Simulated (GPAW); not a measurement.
Planning a run of GPAW 26.7.0 on MoS2 (bilayer of trigonal-prismatic sheets, stacked parallel). The input:

```python
import json
import numpy as np
from gpaw.mpi import world
from ase import Atoms
from gpaw import GPAW, PW, FermiDirac

atoms = Atoms(['Mo', 'S', 'S', 'Mo', 'S', 'S'],
    cell=[[3.1173824219, 0.0000000000, 0.0000000000],
      [-1.5586912109, 2.6997323707, 0.0000000000],
      [0.0000000000, 0.0000000000, 20.3000000000]],
    scaled_positions=[[0.3333333333, 0.6666666667, 0.3490284951],
      [0.6666666667, 0.3333333333, 0.4255553881],
      [0.6666666667, 0.3333333333, 0.2726034985],
      [1.0000000000, 0.0000000000, 0.6509536089],
      [0.3333333333, 0.6666666667, 0.7274054268],
      [0.3333333333, 0.6666666667, 0.5744540639]],
    pbc=(True, True, False))
calc = GPAW(mode=PW(450),
    xc='LDA',
    kpts={'size': (12, 12, 1), 'gamma': True},
    occupations=FermiDirac(0.001),
    nbands=-9,
    convergence={'density': 1e-6, 'bands': -3},
    maxiter=100,
    txt='gs.txt')
atoms.calc = calc
res = {'energy': atoms.get_potential_energy(), 'forces': atoms.get_forces(), 'stress': atoms.get_stress()}
kpts = calc.get_ibz_k_points()
res['kpts'] = kpts
res['eigenvalues'] = [calc.get_eigenvalues(kpt=k) for k in range(len(kpts))]
res['n_electrons'] = calc.get_number_of_electrons()
calc.write('gs.gpw')

if world.rank == 0:
    with open('result.json', 'w') as f:
        json.dump(res, f, default=lambda x: x.tolist())
```

```sh
mpirun -n 8 gpaw python run.py
```

**Question.** How long will it take on 8 MPI ranks of Arm Neoverse V1, shared host, and how much memory?

It took 17 s; on shared hardware allow 8.3 s to 33 s. Peak host memory was 1.4 GiB.

[Paths, hosts, dates, memory and timing lines, banners, echoed tables and standing remarks are left out of the program output.]

[Logs are printed without paths, hosts, clocks, repeated set-up lines and the standing remarks that a program may print on its own settings, such as how far it seeks lower states.]

[Runs of the session that timed out or met a known fault of the program may be left out.]

[Hosts, paths, dates, database ids (printed as entryN), source tags and the programs' standing remarks are cut or masked in the printed files.]
